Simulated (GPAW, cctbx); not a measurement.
# Cu: the scripts behind a bonding study

Short scripts, each with its output. The cell is fixed at the measured lattice constants.

### 1. Build the all-electron density and subtract free atoms

```text
cell
1.0
     0.000000000    1.805000000    1.805000000
     1.805000000    0.000000000    1.805000000
     1.805000000    1.805000000    0.000000000
Cu
1
Direct
0.000000000 0.000000000 0.000000000
```

```python
import numpy as np
from ase.io import read
from ase.units import Bohr
from gpaw import GPAW, PW, FermiDirac
from gpaw.calculator import GPAW as OldGPAW
from gpaw.mpi import serial_comm, world
from scipy.special import erfc
from scipy.spatial import cKDTree

atoms = read("cell.vasp")
atoms.calc = GPAW(mode=PW(900), xc="PBE", kpts={"size": (23, 23, 23), "gamma": True},
                 occupations=FermiDirac(0.05), maxiter=200, symmetry={"tolerance": 1e-5}, txt="scf.txt")
atoms.get_potential_energy()
rho = atoms.calc.get_all_electron_density(gridrefinement=2)
moments = atoms.get_magnetic_moments() if atoms.calc.get_number_of_spins() == 2 else np.zeros(len(atoms))
total = atoms.get_magnetic_moment() if moments.any() else 0.0
if world.rank == 0:
    free = OldGPAW(mode=PW(900), xc="PBE", txt=None, communicator=serial_comm)
    neutral = atoms.copy()
    neutral.set_initial_magnetic_moments(None)
    free.initialize(neutral)
    free.set_positions(neutral)
    drho = rho - free.get_all_electron_density(gridrefinement=2)
    # GPAW starts from confined atoms: exchange their smooth part for that of the datasets' free atoms
    h = np.stack(np.meshgrid(*[np.fft.fftfreq(n, 1 / n) for n in drho.shape], indexing="ij"), -1)
    gabs = np.linalg.norm(h @ atoms.cell.reciprocal(), axis=-1)
    tails = np.fft.fftn(free.get_pseudo_density(gridrefinement=2))
    g, form, v0 = np.linspace(0, gabs.max(), 1500), {}, 0
    for e in set(atoms.symbols):
        idx = atoms.symbols.search(e)
        d = free.setups[idx[0]].data
        r, w = d.rgd.r_g * Bohr, d.rgd.r_g**2 * d.rgd.dr_g
        j0 = np.sinc(2 * g[:, None] * r)
        smooth = sum(f * p**2 for f, p in zip(d.f_j, d.phit_jg)) + np.sqrt(4 * np.pi) * d.nct_g
        full = sum(f * p**2 for f, p in zip(d.f_j, d.phi_jg)) + np.sqrt(4 * np.pi) * d.nc_g
        phase = sum(np.exp(-2j * np.pi * h @ s) for s in atoms.get_scaled_positions()[idx])
        tails -= np.interp(gabs, g, j0 @ (smooth * w)) * phase * drho.size / atoms.get_volume()
        form[e] = j0 @ (full * w)
        v0 += 2 * np.pi / 3 * 14.3996 * (full * w * r**2).sum() * len(idx)  # V A^3
    tails *= 0.5 * erfc((gabs - 1.8) / 0.25)  # the tails differ at long wavelengths alone
    drho += np.fft.ifftn(tails).real  # crystal minus superposed spherical free atoms
    np.save("drho.npy", drho)
    dv = atoms.get_volume() / drho.size
    print("grid", drho.shape, " electrons %.3f" % (rho.sum() * dv), " moved by bonding %.3f e" % (abs(drho).sum() * dv / 2))
    pts = np.indices(drho.shape).reshape(3, -1).T / drho.shape @ atoms.cell
    shifts = (np.indices((3, 3, 3)).reshape(3, -1).T - 1) @ atoms.cell
    images = (atoms.positions[None] + shifts[:, None]).reshape(-1, 3)
    dist, idx = cKDTree(images).query(pts, k=4)
    out = drho.ravel()[dist[:, 0] > 0.5]
    print("deformation density beyond 0.5 A of the nuclei: max %.3f, min %.3f e/A^3" % (out.max(), out.min()))
    tie = dist < dist[:, :1] + 1e-4
    q = -np.bincount((idx % len(atoms))[tie], (drho.ravel()[:, None] / tie.sum(1, keepdims=True) * tie)[tie], len(atoms)) * dv
    print("atom        x       y       z   Voronoi charge  moment")
    for a, s, c, m in zip(atoms, atoms.get_scaled_positions(), q, moments):
        print("%-2s%-3d %7.4f %7.4f %7.4f %10.3f %10.2f" % (a.symbol, a.index + 1, *s, c, m))
    np.savez("free.npz", g=g, **form)
    print("mean inner potential of superposed free atoms %.3f V" % (v0 / atoms.get_volume()))
    print("total magnetic moment %.3f muB" % total)
```

```console
$ OMP_NUM_THREADS=1 mpirun -n 4 gpaw python run.py > gpaw.log
```

```text
grid (36, 36, 36)  electrons 29.000  moved by bonding 0.236 e
deformation density beyond 0.5 A of the nuclei: max 0.047, min -0.162 e/A^3
atom        x       y       z   Voronoi charge  moment
Cu1    0.0000  0.0000  0.0000     -0.000       0.00
mean inner potential of superposed free atoms 22.685 V
total magnetic moment 0.000 muB
```

Time: 17 s on 4 cores of Arm Neoverse V1 (shared host), peak memory 0.69 GiB.

### 2. Fourier-transform the difference

```python
from cctbx import adptbx, crystal, miller, xray
from cctbx.eltbx import tiny_pse
import numpy as np

cs = crystal.symmetry(unit_cell=(3.61, 3.61, 3.61, 90, 90, 90), space_group_symbol='Hall: -F 4 2 3')  # Fm-3m
atoms = [  # label, site, U (iso, or U11 U22 U33 U12 U13 U23 in A^2), occupancy
    ("Cu1", (0, 0, 0), 0.0000, 1),
]
xs = xray.structure(crystal_symmetry=cs)
for label, site, u, occ in atoms:
    u = adptbx.u_cif_as_u_star(cs.unit_cell(), u) if isinstance(u, tuple) else u
    xs.add_scatterer(xray.scatterer(label, site=site, u=u, occupancy=occ))
xs.scattering_type_registry(table="wk1995")
drho = np.load("drho.npy")
T = np.array([[-1, 1, 1], [1, -1, 1], [1, 1, -1]])  # conventional axes in terms of the primitive ones
dF = np.fft.ifftn(drho) * 47.04588  # electrons a conventional cell, indexed by primitive hkl
ms = miller.build_set(cs, anomalous_flag=False, d_min=0.9).sort("resolution")
iam = ms.structure_factors_from_scatterers(xs, algorithm="direct").f_calc()
p1 = xs.expand_to_p1()
z = np.array([tiny_pse.table(sc.scattering_type).atomic_number() for sc in p1.scatterers()])
x = np.array(p1.sites_frac())
free = np.load("free.npz")
print("static structure factors of the conventional cell: F in electrons, V (Mott-Bethe) in volts")
print("   h  k  l      d  |F| table  |F| free   |F| DFT   change   |V| free  |V| DFT  change %")
for h, d, table in list(zip(ms.indices(), ms.d_spacings().data(), iam.data()))[:22]:
    df = dF[tuple(np.rint(np.linalg.solve(T, h)).astype(int))]
    phase = np.exp(2j * np.pi * x @ h)
    f = sum(np.interp(1 / d, free["g"], free[sc.scattering_type]) * p for sc, p in zip(p1.scatterers(), phase))
    fz = (z * phase).sum()
    c = 14.3996 * d * d / (np.pi * cs.unit_cell().volume())
    v0, v1 = abs(fz - f) * c, abs(fz - f - df) * c
    print("%4d%3d%3d %7.4f %9.3f %9.3f %9.3f %8.3f %9.3f %8.3f %8s" % (h + (d, abs(table), abs(f), abs(f + df), abs(f + df) - abs(f), v0, v1, "%.1f" % (100 * (v1 / v0 - 1)) if v0 > 0.02 else "-")))
```

```console
$ python run.py
```

```text
static structure factors of the conventional cell: F in electrons, V (Mott-Bethe) in volts
   h  k  l      d  |F| table  |F| free   |F| DFT   change   |V| free  |V| DFT  change %
   1  1  1  2.0842    88.276    87.612    86.902   -0.711    12.014   12.315      2.5
   0  2  0  1.8050    82.827    82.209    81.597   -0.612    10.726   10.920      1.8
   0  2  2  1.2763    67.054    66.854    66.724   -0.130     7.800    7.821      0.3
   1  3  1  1.0885    59.088    59.052    59.019   -0.032     6.573    6.577      0.1
   2  2  2  1.0421    56.905    56.899    56.884   -0.015     6.253    6.255      0.0
   0  4  0  0.9025    49.825    49.895    49.924    0.029     5.246    5.243     -0.0
```

Time: 0.29 s on 1 core of Arm Neoverse V1 (shared host), peak memory 0.07 GiB.

[Outputs are excerpts: Python notices, other lines and further rows are left out; steps that failed or that the build refused (PBEsol, TPSS) are not shown.]

[Logs are printed without paths, hosts, clocks, repeated set-up lines and the standing remarks that a program may print on its own settings, such as how far it seeks lower states.]
